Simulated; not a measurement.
**3-layer 2H-CrSSe (2H stacking) in a perpendicular field**

Wanted: the out-of-plane response of the 3-layer 2H-CrSSe (2H stacking). A positive field points along +c.

Method: plane-wave DFT, PBEsol-D3(BJ), built-in PAW, in the first sound run; inputs show where later runs differ.

Report form: the programs' logs are mostly left out.

## Step 1: The structure

The cell holds 9 atoms: 3 Se, 3 Cr and 3 S. Cell: a = 3.125 Å, b = 3.125 Å, c = 62.045 Å, α = 90.0°, β = 90.0°, γ = 120.0°. Regions: layer 1: 2H-CrSSe, 3 atoms (1 Se, 1 Cr and 1 S); layer 2: 2H-CrSSe, 3 atoms (1 Se, 1 Cr and 1 S); layer 3: 2H-CrSSe, 3 atoms (1 Se, 1 Cr and 1 S). Vacuum lies along c.

## Step 2: Relaxing the slab

The starting cell is a guess, so the in-plane lattice and the atoms are relaxed first, with the slab cut off from its images along the normal.

Input file input.yaml:

```yaml
crystal:
  lattice:
    - [3.125, 0.0, 0.0]
    - [-1.5625, 2.7063293868, 0.0]
    - [0.0, 0.0, 62.0453840449]
  atoms:
    - { symbol: Se, position: [0.3333333333, 0.6666666667, 0.3747257005] }
    - { symbol: Cr, position: [0.0, 0.0, 0.4019377437] }
    - { symbol: S, position: [0.3333333333, 0.6666666667, 0.4254701902] }
    - { symbol: Se, position: [0.0, 0.0, 0.4746277552] }
    - { symbol: Cr, position: [0.3333333333, 0.6666666667, 0.5018397984] }
    - { symbol: S, position: [0.0, 0.0, 0.5253722448] }
    - { symbol: Se, position: [0.3333333333, 0.6666666667, 0.5745298098] }
    - { symbol: Cr, position: [0.0, 0.0, 0.601741853] }
    - { symbol: S, position: [0.3333333333, 0.6666666667, 0.6252742995] }
  periodic: [true, true, false]
kpoints:
  mp_grid: { grid: [12, 12, 1] }
hamiltonian:
  xc: pbesol
  dispersion: d3bj
scf:
  occupations: { method: fermi_dirac, width: 0.05 }
  convergence: { dr2_threshold: 1.0e-09 }
relax:
  f_tol: 0.004
  max_steps: 90
  cell: {}
output:
  write_potential: true
  write_density: true
  volumetric_format: npy
```

On the command line:

```bash
dft run input.yaml --threads 4 --pin off --max-ram 12288MiB --backend cpu --events-out ev --progress --plain --runs-dir out
```

Run time: 3.1 min. Hardware: 4 threads of Arm Neoverse V1, shared host; peak memory 1.3 GiB; 12 min of CPU time.

Relaxation path:

| step | energy less that of the first step (eV) | largest force component (eV/Å) | volume (Å³) |
| --- | --- | --- | --- |
| 1 | 0.0000 | 1.3951 | 524.74 |
| 2 | -0.4874 | 0.3831 | 501.14 |
| 3 | -0.5171 | 0.1181 | 495.79 |
| 4 | -0.5192 | 0.0274 | 498.98 |
| 5 | -0.5194 | 0.0017 | 498.16 |
| 6* | -0.5181 | 0.0018 | 498.16 |

Relaxation steps marked * repeat the geometry before them on a plane-wave basis chosen anew for their cell, so energy and pressure can jump there.

The run keeps the 6 symmetry operations that it works with, so distortions that break them were not tested.

| cell as run | before | after | change |
| --- | --- | --- | --- |
| a (Å) | 3.125 | 3.045 | -2.6 % |
| b (Å) | 3.125 | 3.045 | -2.6 % |

The atoms that moved most (Å, along periodic axes as changes of fractional coordinates times the final cell, across vacuum about the mean position):

| atom | dx | dy | dz | length |
| --- | --- | --- | --- | --- |
| Se1 | 0.000 | 0.000 | 0.372 | 0.372 |
| S9 | 0.000 | 0.000 | -0.360 | 0.360 |
| Cr8 | 0.000 | 0.000 | -0.325 | 0.325 |
| Cr2 | 0.000 | 0.000 | 0.292 | 0.292 |
| S3 | 0.000 | 0.000 | 0.253 | 0.253 |
| Se7 | 0.000 | 0.000 | -0.246 | 0.246 |
| Se4 | 0.000 | 0.000 | 0.071 | 0.071 |
| S6 | 0.000 | 0.000 | -0.049 | 0.049 |

This step gave:

| Quantity | Value |
| --- | --- |
| energy at zero smearing | -28983.4015 eV |

The lattice constant a goes from 3.125 to 3.045 Å.

## Step 3: Single point, field 0, start network

A sawtooth potential applies the field, turning back in the middle of the vacuum. With the dipole correction the typed value is the field outside the slab. The induced dipole is small, so the SCF threshold is tight.

The cell differs from the one that the last finished run ended in (c 62.045 → 32.813 Å).

Input file input.yaml:

```yaml
crystal:
  lattice:
    - [3.044847134, 0.0, 0.0]
    - [-1.522423567, 2.6369149687, 0.0]
    - [0.0, 0.0, 32.8130889193]
  atoms:
    - { symbol: Se, position: [0.3333333333, 0.6666666667, 0.2742807915] }
    - { symbol: Cr, position: [0.0, 0.0, 0.323286873] }
    - { symbol: S, position: [0.3333333333, 0.6666666667, 0.3666158795] }
    - { symbol: Se, position: [0.0, 0.0, 0.4540006374] }
    - { symbol: Cr, position: [0.3333333333, 0.6666666667, 0.5030452468] }
    - { symbol: S, position: [0.0, 0.0, 0.546312892] }
    - { symbol: Se, position: [0.3333333333, 0.6666666667, 0.6332523198] }
    - { symbol: Cr, position: [0.0, 0.0, 0.6822832624] }
    - { symbol: S, position: [0.3333333333, 0.6666666667, 0.7257192085] }
kpoints:
  mp_grid: { grid: [18, 18, 1] }
  band_path:
    path: [[0, 0, 0], [0.5, 0, 0], [0.33333333, 0.33333333, 0], [0, 0, 0]]
    npoints: 16
hamiltonian:
  xc: pbesol
  dispersion: d3bj
scf:
  occupations: { method: fermi_dirac, width: 0.02585 }
  convergence: { dr2_threshold: 1.0e-10 }
efield:
  axis: 3
  dipole_correction: true
  ramp_position: 0.97
  ramp_width: 0.06
  amplitude: 0
output:
  dos: { projected: true, e_range: [-6, 5] }
  bader: true
  write_potential: true
  write_density: true
  volumetric_format: npy
  elf: true
```

Elapsed: 73 s, on 4 threads; peak memory 1.1 GiB.

Numbers from this step:

```
energy at zero smearing        : -28983.4040 eV
work function, upper face      : 5.829 eV
work function, lower face      : 4.131 eV
dipole along the normal        : -0.07536 e·Å
step between the vacuum levels : 1.698 eV
```

Running mean over a fixed 2.8 Å (it still follows the layers) of the planar mean; the ramp of the sawtooth is left out. Electron's electrostatic potential energy less the Fermi level against z:

| z (Å) | electron's electrostatic potential energy less the Fermi level (eV) |
| --- | --- |
| 3.5 | 4.13 |
| 4.0 | 4.13 |
| 4.5 | 4.13 |
| 5.0 | 4.13 |
| 5.5 | 4.12 |
| 6.0 | 4.07 |
| 6.5 | 3.85 |
| 7.0 | 2.90 |
| 7.5 | 0.988 |
| 8.0 | -1.10 |
| 8.5 | -3.12 |
| 9.0 | -5.47 |
| 9.5 | -7.97 |
| 10.0 | -8.92 |
| 10.5 | -9.27 |
| 11.0 | -9.61 |
| 11.5 | -8.88 |
| 12.0 | -6.37 |
| 12.5 | -3.84 |
| 13.0 | -2.68 |
| 13.5 | -2.09 |
| 14.0 | -2.00 |
| 14.5 | -3.27 |
| 15.0 | -5.64 |
| 15.5 | -7.93 |
| 16.0 | -8.59 |
| 16.5 | -8.98 |
| 17.0 | -9.23 |
| 17.5 | -8.10 |
| 18.0 | -5.41 |
| 18.5 | -3.10 |
| 19.0 | -2.19 |
| 19.5 | -1.63 |
| 20.0 | -1.78 |
| 20.5 | -3.29 |
| 21.0 | -5.80 |
| 21.5 | -7.73 |
| 22.0 | -8.15 |
| 22.5 | -8.56 |
| 23.0 | -8.63 |
| 23.5 | -6.97 |
| 24.0 | -4.06 |
| 24.5 | -1.45 |
| 25.0 | 1.04 |
| 25.5 | 3.65 |
| 26.0 | 5.30 |
| 26.5 | 5.72 |
| 27.0 | 5.81 |
| 27.5 | 5.82 |
| 28.0 | 5.83 |
| 28.5 | 5.83 |
| 29.0 | 5.83 |
| 29.5 | 5.83 |

The density of states has structure finer than the step of the table below, so its rows give means over 0.25 eV, whole bins alone (the curve runs from -6 to 1.99 eV). Peaks (eV: height): -3.900: 11.9, -2.830: 11.8, -2.470: 12.4, -1.370: 12.7, 0.510: 12.6, 0.890: 15.1, 1.390: 15.4.

The density of states by energy, zero at the Fermi level; means over each step:

| energy (eV) | density of states (states/eV a cell) |
| --- | --- |
| -5.75 | 5.05 |
| -5.50 | 4.41 |
| -5.25 | 5.44 |
| -5.00 | 6.68 |
| -4.75 | 4.07 |
| -4.50 | 6.05 |
| -4.25 | 5.09 |
| -4.00 | 8.26 |
| -3.75 | 5.79 |
| -3.50 | 6.58 |
| -3.25 | 6.37 |
| -3.00 | 6.49 |
| -2.75 | 8.99 |
| -2.50 | 8.19 |
| -2.25 | 8.06 |
| -2.00 | 8.80 |
| -1.75 | 8.01 |
| -1.50 | 7.42 |
| -1.25 | 7.31 |
| -1.00 | 5.94 |
| -0.75 | 3.94 |
| -0.50 | 5.40 |
| -0.25 | 1.71 |
| 0.00 | 0.738 |
| 0.25 | 5.39 |
| 0.50 | 6.71 |
| 0.75 | 7.75 |
| 1.00 | 8.76 |
| 1.25 | 8.88 |
| 1.50 | 8.74 |
| 1.75 | 7.45 |

Projected DOS per atom over height of the atomic layer and energy from the Fermi level. Layers: Se Cr S Se Cr S Se Cr S from below.

Values in states/eV, 22 rows by 9 columns, each cell a mean:
```
0.30 0.73 0.60 0.49 1.27 0.77 0.46 1.59 0.58
0.43 1.36 0.88 0.63 1.63 0.52 0.57 2.95 0.40
0.41 1.06 0.44 0.44 1.84 0.39 0.42 2.36 0.23
0.70 2.19 0.42 0.60 3.52 0.38 0.05 0.32 0.03
0.74 4.14 0.46 0.11 0.84 0.07 0.00 0.01 0.00
0.06 0.55 0.04 0.01 0.07 0.05 0.04 0.17 0.02
0.00 0.02 0.02 0.02 0.18 0.11 0.31 2.10 0.49
0.01 0.18 0.14 0.19 1.03 0.25 0.43 1.56 0.55
0.10 0.91 0.19 0.44 2.17 0.52 0.46 0.98 0.25
0.36 2.17 0.50 0.37 1.01 0.26 1.09 1.19 0.86
0.37 1.04 0.26 1.02 1.35 0.57 1.22 1.24 1.23
0.98 1.35 0.52 1.09 1.01 0.97 0.54 1.07 0.66
1.09 0.96 1.04 0.83 1.33 0.95 0.48 0.95 0.66
1.07 1.37 1.10 0.44 0.81 0.58 0.56 0.87 0.75
0.38 0.77 0.52 0.59 1.06 0.84 0.62 0.65 0.83
0.56 1.02 0.79 0.53 0.60 0.65 0.60 0.51 0.84
0.69 0.67 0.74 0.80 0.61 0.84 1.01 0.76 1.25
0.72 0.56 0.66 0.68 0.61 0.95 0.63 0.33 0.52
0.74 0.46 0.71 0.62 0.40 0.70 0.29 0.21 0.35
0.97 0.71 1.10 0.71 0.36 0.52 0.58 0.53 0.89
0.48 0.24 0.48 0.40 0.24 0.46 0.68 0.54 1.10
0.47 0.29 0.46 0.60 0.56 1.14 0.87 0.33 0.33
```
Columns: height of the atomic layer (Å) from 9 to 23.8 (not evenly spaced); rows upwards: energy from the Fermi level (eV) from -5.96 to 1.96.

The electronic bands at the labelled points (eV, zero at the Fermi level):

| point | band 51 | band 52 | band 53 | band 54 | band 55 | band 56 | band 57 | band 58 |
| --- | --- | --- | --- | --- | --- | --- | --- | --- |
| Γ | -1.01 | -0.63 | -0.41 | 0.02 | 1.94 | 1.94 | 2.33 | 2.33 |
| halfway | -1.44 | -1.28 | -1.09 | -0.68 | 0.43 | 0.89 | 1.06 | 1.28 |
| M | -1.43 | -1.26 | -0.90 | -0.74 | 0.25 | 0.51 | 0.63 | 0.92 |
| halfway | -1.86 | -1.23 | -0.85 | -0.34 | 0.21 | 0.58 | 0.77 | 1.03 |
| K | -1.90 | -1.03 | -0.65 | -0.16 | -0.01 | 0.37 | 0.72 | 0.86 |
| halfway | -1.46 | -1.28 | -1.06 | -0.57 | 0.23 | 0.59 | 0.69 | 0.97 |
| Γ | -1.01 | -0.63 | -0.41 | 0.02 | 1.94 | 1.94 | 2.33 | 2.33 |

Valence density in the ca plane at fractional y = 0.667, with atoms of Se and S and Cr within 0.2 Å of it. It is the smooth field of the valence electrons, not physical close to the nuclei.

Ten steps, logarithmic in the rise over the least value, from '0' (0 e/Å³) to '9' (26 e/Å³), each cell a mean:
```
00000000000000011112221111000112221111222210
00000000000000011112221111000112221111222210
00000000000001122221112222100012222222222110
00000000000001355421122333210001112455211100
00000000000012599631123323310000113788421000
00000000000012599731123323310000113798521000
00000000000001356421123333210001112565311100
00000000000001122221122222100012222222222110
```
Columns run along c (16.0 Å, from fractional 0.10 to 0.59 of the cell), rows up along a (3.0 Å). Atoms in or near the plane, at fractional coordinates: Se at (0.27, 0.33), S at (0.37, 0.33), Cr at (0.50, 0.33).

Electrostatic potential energy in the ca plane at fractional y = 0.667, with atoms of Se and S and Cr within 0.2 Å of it. With pseudopotentials it is smooth inside the atoms' cores, unlike the true potential.

Ten even steps from '0' (-35 eV) to '9' (9 eV), each cell a mean:
```
99999999999999999998888656789999998656788887
99999999999999999998888656789999998656788887
99999999999999999986678777877789998777876678
99999999999999999854446888621269999888731137
99999999999999999646654888401038999998500005
99999999999999999646754888401038999998500005
99999999999999999744446888620158999988720037
99999999999999999976568777876789998777875678
```
Columns run along c (16.0 Å, from fractional 0.05 to 0.54 of the cell; values clipped at the 3rd and 97th percentile), rows up along a (3.0 Å). Atoms in or near the plane, at fractional coordinates: Se at (0.27, 0.33), S at (0.37, 0.33), Cr at (0.50, 0.33).

ELF in the ca plane at fractional y = 0.667, with atoms of Se and S and Cr within 0.2 Å of it. It is the smooth field of the valence electrons, not physical close to the nuclei.

Ten even steps from '0' (0.00) to '9' (0.91), each cell a mean:
```
00000000000000001123442111133310047777642357
00000000000000000123331111123210147877642357
00000000000000024677775212477763025677521136
00000000000001368998777424788897202344235532
00000000000002589985257425751699400122269962
00000000000002589984257425740599400122279962
00000000000001368997677424887898202344236632
00000000000000125777775212588873125666521125
```
Columns run along c (16.0 Å, from fractional 0.05 to 0.54 of the cell), rows up along a (3.0 Å). Atoms in or near the plane, at fractional coordinates: Se at (0.27, 0.33), S at (0.37, 0.33), Cr at (0.50, 0.33).

The work function of the upper face is 5.83 eV.

## Step 4: Single point, field 0.1 V/Å

input.yaml: that of step 3 with these lines changed.

```diff
@@ -29,8 +29,6 @@
   dipole_correction: true
-  ramp_position: 0.97
-  ramp_width: 0.06
-  amplitude: 0
+  ramp_position: 0.9619
+  ramp_width: 0.0716
+  amplitude: 0.1
 output:
-  dos: { projected: true, e_range: [-6, 5] }
-  bader: true
   write_potential: true
@@ -38,2 +36 @@
   volumetric_format: npy
-  elf: true
```

It took 60 s on 4 threads; peak memory 1.1 GiB; 3.9 min of CPU time.

The dipole is -7.1e-4 e·Å, 0.0747 e·Å from its value without field.

## Step 5: Single point, field -0.1 V/Å

input.yaml: that of step 4 with these lines changed.

```diff
@@ -31,3 +31,3 @@
   ramp_width: 0.0716
-  amplitude: 0.1
+  amplitude: -0.1
 output:
```

The job ended after 61 s (4 threads; peak memory 1.1 GiB).

The dipole is -0.150 e·Å, -0.0745 e·Å from its value without field.

## Step 6: Single point, field 0.5 V/Å

input.yaml: that of step 5 with these lines changed.

```diff
@@ -29,5 +29,5 @@
   dipole_correction: true
-  ramp_position: 0.9619
-  ramp_width: 0.0716
-  amplitude: -0.1
+  ramp_position: 0.9121
+  ramp_width: 0.1712
+  amplitude: 0.5
 output:
```

The job ended after 63 s (4 threads; peak memory 1.1 GiB; 4.1 min of CPU time).

The dipole is 0.299 e·Å, 0.375 e·Å from its value without field.

## Step 7: Atoms held, field -0.3 V/Å

input.yaml: that of step 6 with these lines changed.

```diff
@@ -29,6 +29,8 @@
   dipole_correction: true
-  ramp_position: 0.9121
-  ramp_width: 0.1712
-  amplitude: 0.5
+  ramp_position: 0.9597
+  ramp_width: 0.076
+  amplitude: -0.3
 output:
+  dos: { projected: true, e_range: [-6, 5] }
+  bader: true
   write_potential: true
@@ -36 +38,2 @@
   volumetric_format: npy
+  elf: true
```

The job ended after 84 s (4 threads; peak memory 1.1 GiB; 5.5 min of CPU time).

The dipole is -0.298 e·Å, -0.223 e·Å from its value without field, and the gap 0.035 eV.

## Step 8: Response, atoms held

This step: plane-wave DFT, PBEsol-D3(BJ), built-in PAW; response to a field along the normal, atoms held.

The dipoles give the slope, and the difference of two potentials shows where the field is screened.

This step gave:

```
equivalent conductor thickness p/(ε₀AE) : 16.80 Å
distance between the outer atoms        : 14.81 Å
```

The dipole of the cell by applied field:

| applied field (V/Å) | dipole of the cell (e·Å) |
| --- | --- |
| -0.300 | -0.298 |
| -0.100 | -0.150 |
| 0.000 | -0.0754 |
| 0.100 | -7.1e-4 |
| 0.500 | 0.299 |

Local field over the applied field, running mean. From the potentials at -0.1 and 0.1 V/Å; running mean over 2.5 Å. Local field over applied field against z:

z (Å), local field over applied field and a bar:
```
        5      0.995 ##############################
        6      0.957 #############################
        7      0.769 #######################
        8      0.426 #############
        9      0.126 ####
       10      0.029 #
       11      0.014 
       12      0.007 
       13      0.018 
       14      0.018 
       15      0.008 
       16      0.002 
       17      0.007 
       18      0.031 #
       19      0.060 ##
       20      0.057 ##
       21      0.031 #
       22      0.020 #
       23      0.048 #
       24      0.201 ######
       25      0.540 ################
       26      0.855 ##########################
       27      0.979 #############################
       28      0.998 ##############################
```

The induced electron density oscillates, so the rows of the table below give means over windows of 1 Å about each position, cut where the curve ends. Its maxima inside the range that stand out by 2 % of the span (Å: e/Å³ per V/Å): 7.9: 0.00362, 10.6: 0.00156, 11.2: 2.7e-4, 14.0: 1.7e-4, 16.8: 2.6e-4, 17.9: 5.5e-5, 19.7: 4.4e-4, 20.7: 4.7e-4, 22.0: 4.1e-4, 22.8: 8.2e-4, 23.9: -6.5e-4. Its minima: 10.2: -0.00107, 10.9: -4.0e-4, 12.8: -2.1e-4, 15.9: -1.6e-4, 17.4: -3.0e-4, 18.7: -6.9e-4, 20.3: 1.4e-4, 21.6: -6.5e-4, 22.3: -3.3e-4, 23.6: -0.00110, 24.8: -0.00370.

Electrons, planar mean, per unit field. Induced electron density against z; means over each step:

| z (Å) | induced electron density (e/Å³ per V/Å) |
| --- | --- |
| 5 | 2.8e-5 |
| 6 | 2.4e-4 |
| 7 | 0.00152 |
| 8 | 0.00292 |
| 9 | 8.0e-4 |
| 10 | -3.2e-4 |
| 11 | 3.6e-4 |
| 12 | -7.1e-5 |
| 13 | -1.3e-4 |
| 14 | 1.3e-4 |
| 15 | 6.0e-5 |
| 16 | -4.3e-5 |
| 17 | -1.0e-5 |
| 18 | -1.8e-4 |
| 19 | -2.8e-4 |
| 20 | 2.9e-4 |
| 21 | 1.6e-4 |
| 22 | -1.7e-4 |
| 23 | 2.4e-5 |
| 24 | -0.00123 |
| 25 | -0.00309 |
| 26 | -8.8e-4 |
| 27 | -1.2e-4 |
| 28 | -1.3e-5 |

The smaller of the gaps on the path and on the k-mesh, counted as 0 under 0.03 eV. Gap against applied field:

| applied field (V/Å) | gap (eV) |
| --- | --- |
| -0.300 | 0.0352 |
| -0.100 | 0 |
| 0.000 | 0 |
| 0.100 | 0 |
| 0.500 | 0 |

By hand: between -0.1 and 0.1 V/Å the dipole changes by 0.1491 e·Å, a slope of 0.7456 e·Å²/V. A perfect conductor of thickness t has p = ε₀AEt, so t = 180.95 × 0.7456 / 8.029 = 16.80 Å (e/ε₀ = 180.95 V·Å, A in Å²).

The induced dipole is that of a conductor 16.80 Å thick.

## Step 9: With spin-orbit coupling, k-mesh 12×12×1

This step: plane-wave DFT, PBE, fully relativistic PAW with spin-orbit coupling.

Heavy atoms split their bands by spin-orbit coupling, so this run uses fully relativistic files and two-component states.

input.yaml: that of step 7 with these lines changed.

```diff
@@ -16,3 +16,3 @@
 kpoints:
-  mp_grid: { grid: [18, 18, 1] }
+  mp_grid: { grid: [12, 12, 1] }
   band_path:
@@ -21,7 +21,10 @@
 hamiltonian:
-  xc: pbesol
-  dispersion: d3bj
+  xc: pbe
+  pseudopotentials: { kind: paw_fr }
+magnetization:
+  noncollinear: true
+  spin_orbit: true
 scf:
   occupations: { method: fermi_dirac, width: 0.02585 }
-  convergence: { dr2_threshold: 1.0e-10 }
+  convergence: { dr2_threshold: 1.0e-09 }
 efield:
@@ -29,8 +32,6 @@
   dipole_correction: true
-  ramp_position: 0.9597
-  ramp_width: 0.076
-  amplitude: -0.3
+  ramp_position: 0.97
+  ramp_width: 0.06
+  amplitude: 0
 output:
-  dos: { projected: true, e_range: [-6, 5] }
-  bader: true
   write_potential: true
@@ -38,2 +39 @@
   volumetric_format: npy
-  elf: true
```

Run time: 5.4 min. Hardware: 4 threads; peak memory 3.2 GiB.

Numbers from this step:

```
energy at zero smearing        : -29252.2163 eV
work function, upper face      : 5.802 eV
work function, lower face      : 4.057 eV
dipole along the normal        : -0.07741 e·Å
step between the vacuum levels : 1.745 eV
```

The electronic bands at the labelled points (eV, zero at the Fermi level):

| point | band 105 | band 106 | band 107 | band 108 | band 109 | band 110 | band 111 | band 112 |
| --- | --- | --- | --- | --- | --- | --- | --- | --- |
| Γ | -0.40 | -0.40 | 0.03 | 0.03 | 1.88 | 1.88 | 1.95 | 1.95 |
| halfway | -1.08 | -1.07 | -0.66 | -0.65 | 0.44 | 0.44 | 0.90 | 0.90 |
| M | -0.87 | -0.87 | -0.73 | -0.73 | 0.25 | 0.25 | 0.51 | 0.51 |
| halfway | -0.86 | -0.80 | -0.35 | -0.29 | 0.21 | 0.22 | 0.58 | 0.60 |
| K | -0.67 | -0.60 | -0.17 | -0.09 | -0.01 | 0.00 | 0.37 | 0.39 |
| halfway | -1.07 | -1.03 | -0.57 | -0.53 | 0.24 | 0.26 | 0.60 | 0.61 |
| Γ | -0.40 | -0.40 | 0.03 | 0.03 | 1.88 | 1.88 | 1.95 | 1.95 |

The work function of the upper face is 5.80 eV.

## Step 10: With spin-orbit coupling, k-mesh 12×12×1, field 0.3 V/Å

The same in a field along the normal.

input.yaml: that of step 9 with these lines changed.

```diff
@@ -17,5 +17,3 @@
   mp_grid: { grid: [12, 12, 1] }
-  band_path:
-    path: [[0, 0, 0], [0.5, 0, 0], [0.33333333, 0.33333333, 0], [0, 0, 0]]
-    npoints: 16
+  band_path: { path: [[0, 0, 0], [0.12, 0, 0]], npoints: 24 }
 hamiltonian:
@@ -32,5 +30,5 @@
   dipole_correction: true
-  ramp_position: 0.97
-  ramp_width: 0.06
-  amplitude: 0
+  ramp_position: 0.9597
+  ramp_width: 0.076
+  amplitude: 0.3
 output:
```

It took 4.3 min on 4 threads; peak memory 3.2 GiB; 17 min of CPU time.

Numbers from this step:

```
energy at zero smearing : -29252.2263 eV
dipole along the normal : 0.1469 e·Å
```

The dipole is 0.147 e·Å.

[end of part 1 of 2]

[Logs are printed without paths, hosts, clocks, repeated set-up lines and the standing remarks that a program may print on its own settings, such as how far it seeks lower states.]

[Hosts, paths, dates, database ids (printed as entryN), source tags and the programs' standing remarks are cut or masked in the printed files.]

[Maps of the electrostatic potential energy from the program leave out the sawtooth potential of an applied field or a dipole correction, so their vacuum need not be flat; planar profiles and work functions include it.]
